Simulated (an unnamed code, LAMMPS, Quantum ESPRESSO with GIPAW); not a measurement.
# 29Si and 17O NMR of a model of silicate glass

Aim: build a small model, relax it by DFT, and compute the NMR parameters of every atom, sorted by its surroundings. The system is a silicate glass of 32 atoms, Si8Ca4O20. Measured values for like units in real glasses exist for 29Si in Q2, 29Si in Q3 and 29Si in Q4; they stand at the end.

## 1. Making the glass

A disordered network takes many picoseconds of dynamics to form, which is cheap only with a classical potential.

8 SiO2 and 4 CaO are placed at random in a cube, melted at 3000 K and cooled at 10 K/ps under a pair potential with partial charges, then annealed from 600 K and put through a short minimisation. The parameters are a working set for making starting structures, not a validated force field for this composition.

Input file glass.data:

```
glass

32 atoms
3 atom types

0 7.7418 xlo xhi
0 7.7418 ylo yhi
0 7.7418 zlo zhi

Masses

1 28.085 # Si
2 40.078 # Ca
3 15.999 # O

Atoms # charge

1 1 2.4000 3.4871 0.8926 0.7857
2 1 2.4000 0.7022 4.2574 3.5631
3 1 2.4000 5.4415 7.3279 0.9809
4 1 2.4000 3.8314 5.2700 1.6482
5 1 2.4000 5.8509 6.4977 6.4514
6 1 2.4000 0.5073 0.5772 3.3249
7 1 2.4000 0.4007 4.1493 6.0631
8 1 2.4000 5.6632 0.1776 3.8792
9 2 1.2000 5.5387 2.3385 7.6841
10 2 1.2000 2.3926 2.6405 1.9221
11 2 1.2000 2.9617 0.6891 3.3557
12 2 1.2000 7.2905 1.6457 1.0300
13 3 -1.2000 7.5028 6.7322 0.8682
14 3 -1.2000 6.3532 1.6581 6.1780
15 3 -1.2000 1.2000 2.9176 0.1778
16 3 -1.2000 5.6869 2.9014 2.2009
17 3 -1.2000 1.2268 0.2603 6.4603
18 3 -1.2000 2.7236 6.7203 1.0465
19 3 -1.2000 7.0628 2.3634 3.8784
20 3 -1.2000 6.3163 4.4767 6.3303
21 3 -1.2000 5.0123 5.1104 3.0429
22 3 -1.2000 7.7316 6.4428 6.7003
23 3 -1.2000 4.2417 3.7980 5.6942
24 3 -1.2000 4.1382 3.7188 3.8723
[... 5 lines left out ...]
30 3 -1.2000 6.5407 4.1401 3.5501
31 3 -1.2000 4.0145 3.7876 7.5819
32 3 -1.2000 1.9456 3.0707 5.7247
```

Input file in.glass:

```
units metal
atom_style charge
boundary p p p
read_data glass.data
pair_style hybrid/overlay coul/dsf 0.25 8.0 pedone 5.5
pair_coeff * * coul/dsf
pair_coeff 1 1 pedone 0 1 1 20 # Si-Si
pair_coeff 1 2 pedone 0 1 1 20 # Si-Ca
pair_coeff 1 3 pedone 0.340554 2.0067 2.1 1 # Si-O
pair_coeff 2 2 pedone 0 1 1 20 # Ca-Ca
pair_coeff 2 3 pedone 0.030211 2.241334 2.923245 5 # Ca-O
pair_coeff 3 3 pedone 0.042395 1.379316 3.618701 22 # O-O
neigh_modify every 1 delay 0 check yes one 4000
minimize 1e-6 1e-6 300 3000
reset_timestep 0
timestep 0.001
velocity all create 3000 6147 mom yes rot yes
thermo_style custom step temp pe press vol density
thermo 5000
fix 1 all nvt temp 3000 3000 0.1
run 20000
unfix 1
timestep 0.002
thermo 11250
dump 1 all custom 27000 quench.dump id type xs ys zs
dump_modify 1 sort id
fix 2 all nvt temp 3000 300 0.1
run 135000
unfix 2
undump 1
thermo 2500
fix 3 all npt temp 600 300 0.1 iso 1.0 1.0 1.0
run 15000
unfix 3
fix 4 all box/relax iso 0.0
minimize 1e-10 1e-8 2000 20000
write_dump all custom final.dump id type xs ys zs modify sort id
```

On the command line:

```
$ lmp -in in.glass -log none -nocite
```

Numbers of over 12 decimals in the logs are rounded to 6 here.

The program printed:

```text
LAMMPS
  orthogonal box = (0 0 0) to (7.7418 7.7418 7.7418)
  32 atoms
   Step          Temp          E_pair         E_mol          TotEng         Press
         0   0             -180.93978      0             -180.93978      314673.41
       129   0             -481.13092      0             -481.13092     -44769.415
Loop on 1 procs for 129 steps with 32 atoms
Minimization stats:
  Stopping criterion = linesearch alpha is zero
  Energy initial, next-to-last, final =
     -180.939782305465   -481.13091619398   -481.13091619398
   Step          Temp          PotEng         Press          Volume        Density
         0   3000          -481.13092     -17097.396      464.0084       2.5228712
      5000   3221.8516     -472.6908       12740.768      464.0084       2.5228712
     10000   3646.1705     -471.37072     -28146.679      464.0084       2.5228712
     15000   3822.5625     -472.31163     -4218.9824      464.0084       2.5228712
     20000   2972.2481     -470.17874     -3741.2819      464.0084       2.5228712
Loop on 1 procs for 20000 steps with 32 atoms
   Step          Temp          PotEng         Press          Volume        Density
     20000   2972.2481     -470.17874     -3741.2819      464.0084       2.5228712
     22500   2932.9869     -470.23168      7462.0462      464.0084       2.5228712
     33750   2987.2401     -471.93389     -12469.909      464.0084       2.5228712
     45000   2130.6778     -471.21016      23170.872      464.0084       2.5228712
     56250   2825.9598     -473.07784      47393.973      464.0084       2.5228712
     67500   2291.8346     -473.30799     -31947.915      464.0084       2.5228712
     78750   2150.6638     -476.67886     -35955.339      464.0084       2.5228712
     90000   1694.441      -476.50231     -37821.935      464.0084       2.5228712
    101250   1293.523      -477.08921     -3798.6894      464.0084       2.5228712
    112500   1025.2684     -479.48482     -13365.723      464.0084       2.5228712
    123750   881.18868     -480.89135     -24449.614      464.0084       2.5228712
    135000   768.89532     -481.65592     -26974.837      464.0084       2.5228712
    146250   419.62182     -482.39184     -21810.101      464.0084       2.5228712
    155000   320.81902     -482.86555     -30607.589      464.0084       2.5228712
Loop on 1 procs for 135000 steps with 32 atoms
   Step          Temp          PotEng         Press          Volume        Density
    155000   320.81902     -482.86555     -30607.589      464.0084       2.5228712
    157500   472.82984     -482.61845      8314.6605      437.88947      2.6733537
    160000   487.13862     -482.80763      2078.5277      437.8513       2.6735868
    162500   559.276       -482.69692      22623.69       439.66876      2.6625349
    165000   338.78085     -483.13091     -17572.588      444.77109      2.6319909
    167500   480.19836     -483.21731      9435.9057      437.01331      2.6787135
    170000   242.68847     -483.69371      5920.219       431.51711      2.712832
Loop on 1 procs for 15000 steps with 32 atoms
WARNING: Energy due to 1 extra global DOFs will be included in minimizer energies
   Step          Temp          PotEng         Press          Volume        Density
    170000   242.68847     -483.69371      5920.219       431.51711      2.712832
    170124   242.68847     -484.51118      2645.109       430.35733      2.7201429
Loop on 1 procs for 124 steps with 32 atoms
Minimization stats:
  Stopping criterion = energy tolerance
  Energy initial, next-to-last, final =
     -483.693713475934  -484.511179793854    -484.5111798126
```

## 2. Relaxation by DFT

NMR parameters follow bond lengths and angles closely, so the start is relaxed by DFT first. Cell and atoms are free.

This step: DFT, PBE, plane waves, PAW, scalar-relativistic, relaxation; PAW set soft_1 (unnamed code).

Input file input.yaml:

```yaml
crystal:
  lattice:
    - [7.5499324814, 0.0, 0.0]
    - [0.0, 7.5499324814, 0.0]
    - [0.0, 0.0, 7.5499324814]
  atoms:
    - { symbol: Si, position: [0.518453, 0.746721, 0.055256] }
    - { symbol: Si, position: [0.512284, 0.806015, 0.478118] }
    - { symbol: Si, position: [0.275752, 0.302612, 0.35154] }
    - { symbol: Si, position: [0.903771, 0.828083, 0.978828] }
    - { symbol: Si, position: [0.80124, 0.508233, 0.493564] }
    - { symbol: Si, position: [0.453972, 0.329314, 0.98266] }
    - { symbol: Si, position: [0.564331, 0.20551, 0.619081] }
    - { symbol: Si, position: [0.97101, 0.458071, 0.127138] }
    - { symbol: Ca, position: [0.172597, 0.070254, 0.044457] }
    - { symbol: Ca, position: [0.21048, 0.622988, 0.780196] }
    - { symbol: Ca, position: [0.00608, 0.237396, 0.721201] }
    - { symbol: Ca, position: [0.039085, 0.867236, 0.473521] }
    - { symbol: O, position: [0.513115, 0.53039, 0.012146] }
    - { symbol: O, position: [0.410024, 0.322814, 0.514271] }
    - { symbol: O, position: [0.739206, 0.31325, 0.561091] }
    - { symbol: O, position: [0.56142, 0.224245, 0.832083] }
    - { symbol: O, position: [0.322683, 0.76015, 0.540396] }
    - { symbol: O, position: [0.663404, 0.663885, 0.542843] }
    - { symbol: O, position: [0.982598, 0.543299, 0.587778] }
    - { symbol: O, position: [0.69573, 0.819305, 0.968303] }
    - { symbol: O, position: [0.828633, 0.500207, 0.282418] }
    - { symbol: O, position: [0.160421, 0.446658, 0.241715] }
    - { symbol: O, position: [0.348779, 0.830452, 0.971813] }
    - { symbol: O, position: [0.138873, 0.160537, 0.418882] }
    - { symbol: O, position: [0.264029, 0.332891, 0.882282] }
    - { symbol: O, position: [0.975111, 0.619728, 0.987289] }
    - { symbol: O, position: [0.93398, 0.282754, 0.027498] }
    - { symbol: O, position: [0.964461, 0.892204, 0.17017] }
    - { symbol: O, position: [0.405813, 0.238185, 0.17608] }
    - { symbol: O, position: [0.991158, 0.930666, 0.814758] }
    - { symbol: O, position: [0.52116, 0.785756, 0.264545] }
    - { symbol: O, position: [0.558636, 0.007495, 0.546076] }
  symmetry: { detect: false }
kpoints:
  mp_grid: { grid: [2, 2, 2] }
scf:
  occupations: { method: fermi_dirac, width: 0.05 }
hamiltonian:
  xc: pbe
  pseudopotentials: { kind: paw, paw: { folder: soft_1 } }
output:
  forces: true
  stress: true
relax:
  f_tol: 0.04
  max_steps: 100
  escape_saddle: false
  cell: { stress_tol: 0.4, fix: [] }
```

On the command line:

```
$ dft run input.yaml --threads 4 --pin off --max-ram 14336MiB --backend cpu --events-out ev --progress --plain --runs-dir out
```

The program printed:

```text
Engine: dft, aarch64-unknown-linux-gnu
Pseudopotentials: kind: paw
Pseudopotential: Si, paw, valence charge 4, recommended cutoff 420 eV (normal), soft_1/Si.paw
Pseudopotential: Ca, paw, valence charge 10, recommended cutoff 420 eV (normal), soft_1/Ca.paw
Pseudopotential: O, paw, valence charge 6, recommended cutoff 420 eV (normal), soft_1/O.paw
Functional definition: PBE
  parameter kappa = 0.804
  parameter beta = 0.066725
  exchange = pbe_x(kappa = kappa, mu = beta*pi^2/3)
  correlation = pbe_c(beta = beta)
Crystal: 32 atoms, lattice volume = 430.357 Å³
Basis set: ecut = 420 eV, 8385 PW (Γ), exchange–correlation on 108×108×108 points (8 copies of the dense FFT grid, shifted against one another)
Bands: 128, of which v1, the nominal top of the filled ones, is band 96 counted from 1 (95 counted from 0)
Symmetry: 1 space group operations
k-points: 8
Non-local potential: Si, projectors of the file, l = 0: 2, l = 1: 2, l = 2: 1
Non-local potential: Ca, projectors of the file, l = 0: 3, l = 1: 2, l = 2: 2
Non-local potential: O, projectors of the file, l = 0: 2, l = 1: 2, l = 2: 1
PAW form: soft (Blöchl's): semilocal exchange-correlation on the pseudo side does not see the compensation charge
PAW one-centre angular grid: Si, 110 points (default); XC on 64 Gauss nodes
PAW one-centre angular grid: Ca, 110 points (default); XC on 64 Gauss nodes
PAW one-centre angular grid: O, 110 points (default); XC on 64 Gauss nodes
Initial density: superposition of atomic densities (chi_scale 0.1, normalization cell, long waves kept (reshape's long-wave potential 0.75 eV rms))
Initial wavefunctions: pseudopotential atomic-orbital guess
Functional: x = pbe(κ = 0.804, μ = 0.219515), c = pbe(β = 0.066725)
SCF iter   1: F=—  HF=-23764.777214 eV  |F-HF|=—  |Δ(HF+E_count)|=         —  Δρ=9.54e-2  dr2=6.75e1  ethr=3.10e-3  ⟨swp⟩=9.6  Hψ=5297  notcnv=0  defer=129
preconditioner: auto → Resta (q_TF=auto, 2.385 Å⁻¹)  ε∞=4.7  [insulator: Δε(μ)=0.402 eV  Ē_g=11.784 eV  σ=0.050 eV  W_gap=0.96  n_scr=92 (ndim 8)  ℏωp=22.6 eV  f_vac=0.023  D(μ)=0.61/eV (n_scr^D=0)  ε∞_Penn≈4.7]
SCF iter   2: F=—  HF=-23747.138611 eV  |F-HF|=—  |Δ(HF+E_count)|=    1.76e1  Δρ=4.16e-2  dr2=1.76e1  ethr=3.10e-3  ⟨swp⟩=3.8  Hψ=2095  notcnv=0  defer=189
SCF iter   3: F=—  HF=-23742.031733 eV  |F-HF|=—  |Δ(HF+E_count)|=    5.11e0  Δρ=1.70e-2  dr2=2.79e0  ethr=3.10e-3  ⟨swp⟩=4.9  Hψ=2435  notcnv=0  defer=190
SCF iter   4: F=—  HF=-23741.294508 eV  |F-HF|=—  |Δ(HF+E_count)|=   7.37e-1  Δρ=7.97e-3  dr2=3.37e-1  ethr=1.45e-3  ⟨swp⟩=5.0  Hψ=1845  notcnv=0  defer=194
SCF iter   5: F=—  HF=-23741.262928 eV  |F-HF|=—  |Δ(HF+E_count)|=   3.16e-2  Δρ=3.47e-3  dr2=6.06e-2  ethr=1.76e-4  ⟨swp⟩=4.6  Hψ=1631  notcnv=0  defer=201
SCF iter   6: F=—  HF=-23741.269187 eV  |F-HF|=—  |Δ(HF+E_count)|=   6.26e-3  Δρ=1.76e-3  dr2=1.26e-2  ethr=3.16e-5  ⟨swp⟩=3.0  Hψ=1509  notcnv=0  defer=202
SCF iter   7: F=—  HF=-23741.271561 eV  |F-HF|=—  |Δ(HF+E_count)|=   2.37e-3  Δρ=4.59e-4  dr2=9.12e-4  ethr=6.55e-6  ⟨swp⟩=2.0  Hψ=1527  notcnv=0  defer=202
SCF iter   8: F=—  HF=-23741.272315 eV  |F-HF|=—  |Δ(HF+E_count)|=   7.54e-4  Δρ=3.02e-4  dr2=3.20e-4  ethr=4.75e-7  ⟨swp⟩=2.0  Hψ=1489  notcnv=0  defer=202
SCF iter   9: F=—  HF=-23741.272370 eV  |F-HF|=—  |Δ(HF+E_count)|=   5.48e-5  Δρ=7.09e-5  dr2=2.22e-5  ethr=1.66e-7  ⟨swp⟩=2.0  Hψ=1448  notcnv=0  defer=202
SCF iter  10: F=—  HF=-23741.273104 eV  |F-HF|=—  |Δ(HF+E_count)|=   7.34e-4  Δρ=3.24e-5  dr2=4.11e-6  ethr=1.16e-8  ⟨swp⟩=2.0  Hψ=1483  notcnv=0  defer=202
SCF iter  11: F=—  HF=-23741.273106 eV  |F-HF|=—  |Δ(HF+E_count)|=   1.79e-6  Δρ=1.97e-5  dr2=1.46e-6  ethr=2.14e-9  ⟨swp⟩=2.0  Hψ=1558  notcnv=0  defer=202
SCF iter  12: F=—  HF=-23741.273106 eV  |F-HF|=—  |Δ(HF+E_count)|=   2.60e-7  Δρ=4.27e-6  dr2=1.18e-7  ethr=7.63e-10  ⟨swp⟩=2.0  Hψ=1358  notcnv=0  defer=202
[...]
SCF converged after 4 iterations
Free energy (F): -23743.486419 eV
Harris-Foulkes:  -23743.486419 eV  (|F-HF|=3.76e-9)
Internal energy: -23743.486419 eV  (E = F + TS)
E sigma→0 (E₀):  -23743.486419 eV
Fermi energy:    5.735490 eV
--- Per-component energies (eV) ---
  E_band       = -1148.928526
  E_kinetic    = 4799.350783
  E_local      = -13268.001316  (includes V_loc(G=0)·N_el)
  E_nonlocal   = 1579.424665
  E_hartree    = 4897.484359
  E_xc         = -2413.454830
  E_vxc        = -2868.626484  (∫ρ·V_xc dr)
  E_paw        = -10822.412546  (= ΣΔE_a)
  E_vpaw       = -1186.059648  (= ΣTr[D̂ρ^β])
  E_aug_tail   = 0.016161  (compensation charges beyond the density's cutoff)
  E_ewald      = -8515.893696
  E_smearing   = -0.000000  (= −TS)
  E_closure    = -0.000000  (closes the sum)
  Σ components = -23743.486419   (vs F -23743.486419, Δ=0.00e0)
--- Forces (eV/Å), atoms counted from 1 ---
  atom   1  Si     0.01258522     0.01761408    -0.00009196
  atom   2  Si    -0.00472568    -0.00172471    -0.00735814
  atom   3  Si    -0.00595205    -0.00003014     0.01420618
  atom   4  Si     0.00807409     0.00935461    -0.00864869
  atom   5  Si     0.00521707    -0.02637259    -0.01545891
  atom   6  Si    -0.00480649    -0.02370485     0.00848238
  atom   7  Si    -0.00005594     0.00144702    -0.00203616
  atom   8  Si     0.00251602    -0.00163152     0.00629831
  atom   9  Ca     0.00116567     0.00281051     0.00032482
  atom  10  Ca     0.00377296    -0.00075065    -0.00311168
  atom  11  Ca     0.00249205    -0.00376452    -0.00383160
  atom  12  Ca    -0.00168524     0.00356913     0.00471801
  atom  13  O      0.00350577     0.01178265    -0.01098307
  atom  14  O     -0.00353491    -0.00419891    -0.00052304
[...]
atom  28  O     -0.00878029    -0.00260305    -0.01077390
  atom  29  O      0.00730101     0.00047067    -0.00636918
  atom  30  O     -0.01507335    -0.01568334     0.01627223
  atom  31  O     -0.00005447    -0.00464040     0.00622112
  atom  32  O      0.01318282     0.00036398     0.00230169
  max |Σ_I F_I| component: 4.89e-6 eV/Å
--- Stress (GPa, compression-positive) ---
        0.007554      -0.009481       0.009109
       -0.009476       0.039049      -0.003799
        0.009111      -0.003798       0.038203
  P = ⅓ Tr σ = 0.0283 GPa (0.283 kbar)
--- Relaxed structure (18 steps of the walk, 15 accepted, 2 SCFs on fresh bases) ---
  F+E_penalty+E_count = -23743.48641942 eV   max|allowed force component| = 2.637e-2 eV/Å   (the final SCF, on the basis selected at the relaxed cell)
  cell:  # Å, volume = 451.9688 Å³
    - [7.917063, 0.107642, 0.033461]
    - [0.107642, 7.564747, -0.044594]
    - [0.033461, -0.044594, 7.548447]
  atoms:
    - { symbol: Si, position: [0.521131, 0.740932, 0.045960] }
    - { symbol: Si, position: [0.506554, 0.813752, 0.470029] }
    - { symbol: Si, position: [0.285749, 0.288112, 0.329940] }
    - { symbol: Si, position: [0.901860, 0.800137, 0.995825] }
    - { symbol: Si, position: [0.795282, 0.523468, 0.502851] }
    - { symbol: Si, position: [0.422677, 0.340571, 0.952942] }
    - { symbol: Si, position: [0.563636, 0.214365, 0.597737] }
    - { symbol: Si, position: [0.984259, 0.445432, 0.160094] }
    - { symbol: Ca, position: [0.170553, 0.031596, 0.069746] }
    - { symbol: Ca, position: [0.210870, 0.657664, 0.779972] }
    - { symbol: Ca, position: [-0.027919, 0.306299, 0.783665] }
    - { symbol: Ca, position: [0.048581, 0.872886, 0.467300] }
    - { symbol: O, position: [0.514261, 0.524834, 0.00193342] }
    - { symbol: O, position: [0.421790, 0.331865, 0.487775] }
    - { symbol: O, position: [0.745268, 0.318560, 0.570695] }
    - { symbol: O, position: [0.543480, 0.220618, 0.814691] }
    - { symbol: O, position: [0.317427, 0.787089, 0.540202] }
    - { symbol: O, position: [0.643060, 0.665946, 0.550711] }
    - { symbol: O, position: [0.967327, 0.566854, 0.605346] }
    - { symbol: O, position: [0.699783, 0.804603, 0.961492] }
    - { symbol: O, position: [0.825493, 0.508022, 0.289310] }
    - { symbol: O, position: [0.164742, 0.461266, 0.272932] }
    - { symbol: O, position: [0.358596, 0.831744, 0.957320] }
    - { symbol: O, position: [0.173456, 0.122744, 0.379837] }
    - { symbol: O, position: [0.244335, 0.363834, 0.853093] }
    - { symbol: O, position: [0.975216, 0.585606, 0.988853] }
    - { symbol: O, position: [0.963442, 0.255957, 0.068199] }
    - { symbol: O, position: [0.964864, 0.865866, 0.188661] }
    - { symbol: O, position: [0.394443, 0.233432, 0.142359] }
    - { symbol: O, position: [1.004748, 0.901872, 0.836990] }
    - { symbol: O, position: [0.520924, 0.789727, 0.256479] }
    - { symbol: O, position: [0.582404, 0.011650, 0.525057] }
```

Elapsed: 2.6 min, on 4 threads of Arm Neoverse V1, shared host; peak memory 1.5 GiB; 10 min of CPU time.

(Part 1 of 3 ends here.)

[Banner, clock, file and message-heading lines were taken out of the pw.x and gipaw.x logs.]

[Logs are printed without paths, hosts, clocks, repeated set-up lines and the standing remarks that a program may print on its own settings, such as how far it seeks lower states.]

[Hosts, paths, dates, database ids (printed as entryN), source tags and the programs' standing remarks are cut or masked in the printed files.]

[Where a shifted k mesh is named, it is that of the shielding runs; field gradients and relaxations by the unnamed code can have run on the unshifted mesh.]

[This study's Quantum ESPRESSO runs used a patched development version (8.0dev).]
